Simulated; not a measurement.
Entries from a set of simulations; values are calculated unless marked as measured.

```cif
data_tlbise3
_symmetry_space_group_name_H-M 'Pm-3m'
_symmetry_Int_Tables_number 221
_cell_length_a 5.4560
_cell_length_b 5.4560
_cell_length_c 5.4560
_cell_angle_alpha 90.000
_cell_angle_beta 90.000
_cell_angle_gamma 90.000
_cell_volume 162.42
loop_
_atom_site_label
_atom_site_type_symbol
_atom_site_symmetry_multiplicity
_atom_site_Wyckoff_symbol
_atom_site_fract_x
_atom_site_fract_y
_atom_site_fract_z
_atom_site_occupancy
Tl1 Tl 1 a 0.00000 0.00000 0.00000 1
Bi1 Bi 1 b 0.50000 0.50000 0.50000 1
Se1 Se 3 c 0.50000 0.50000 0.00000 1
_calc_subject 'TlBiSe3 (model cell, started as cubic perovskite with Bi in the octahedra): from the cell to its phonons'
_calc_method 'DFT PBEsol, scalar-relativistic, plane waves, PAW; PAW set soft_1'
_calc_program 'unnamed code'
_calc_settings_of_one_run 'cutoff 420 eV, 8×8×8 k-mesh, 2×2×2 q-mesh, Methfessel-Paxton occupations, smearing width 0.2 eV, PAW set soft 1'
_calc_cost '2 runs, 11 min in all on 4 threads of Arm Neoverse V2, shared host (the runs of this entry)'
_calc_notes 'The structure was built from a prototype and need not be the compound’s stable phase. The program’s warnings: eigensolver not converged and vibrations at or below zero. With no gap, or one that is small against the smearing, the frequencies hang on the k mesh and the smearing, most of all near Kohn anomalies. Spin-orbit coupling is left out, which can matter for the heavy elements here. The PAW files were made for PBE and serve the other functionals too. A phonon run warned that its eigensolver left some bands unconverged in a pass. The starting cell was built on a prototype and not taken from a measurement, so the phase need not exist. These are harmonic frequencies at zero temperature: anharmonic shifts, linewidths and thermal expansion are left out.'
_calc_space_group_within_0p01_a 'Pm-3m'
_calc_volume_per_atom '32.5 Å³'
_calc_electronic_character 'no gap on this mesh'
_calc_highest_optical_mode_at_the_zone_centre_no_lo_to_term '150 cm⁻¹'
_calc_lowest_optical_zone_centre_mode '-72.2 cm⁻¹'
_calc_lowest_mode_on_the_q_mesh_acoustic_modes_at_gamma_apart '-88.9 cm⁻¹'
_calc_highest_frequency_on_the_path_or_at_a_solved_wavevector '178 cm⁻¹'
_calc_imaginary_modes_on_the_2x2x2_q_mesh 'yes'
```

[Logs are printed without paths, hosts, clocks, repeated set-up lines and the standing remarks that a program may print on its own settings, such as how far it seeks lower states.]

[Hosts, paths, dates, database ids (printed as entryN), source tags and the programs' standing remarks are cut or masked in the printed files.]
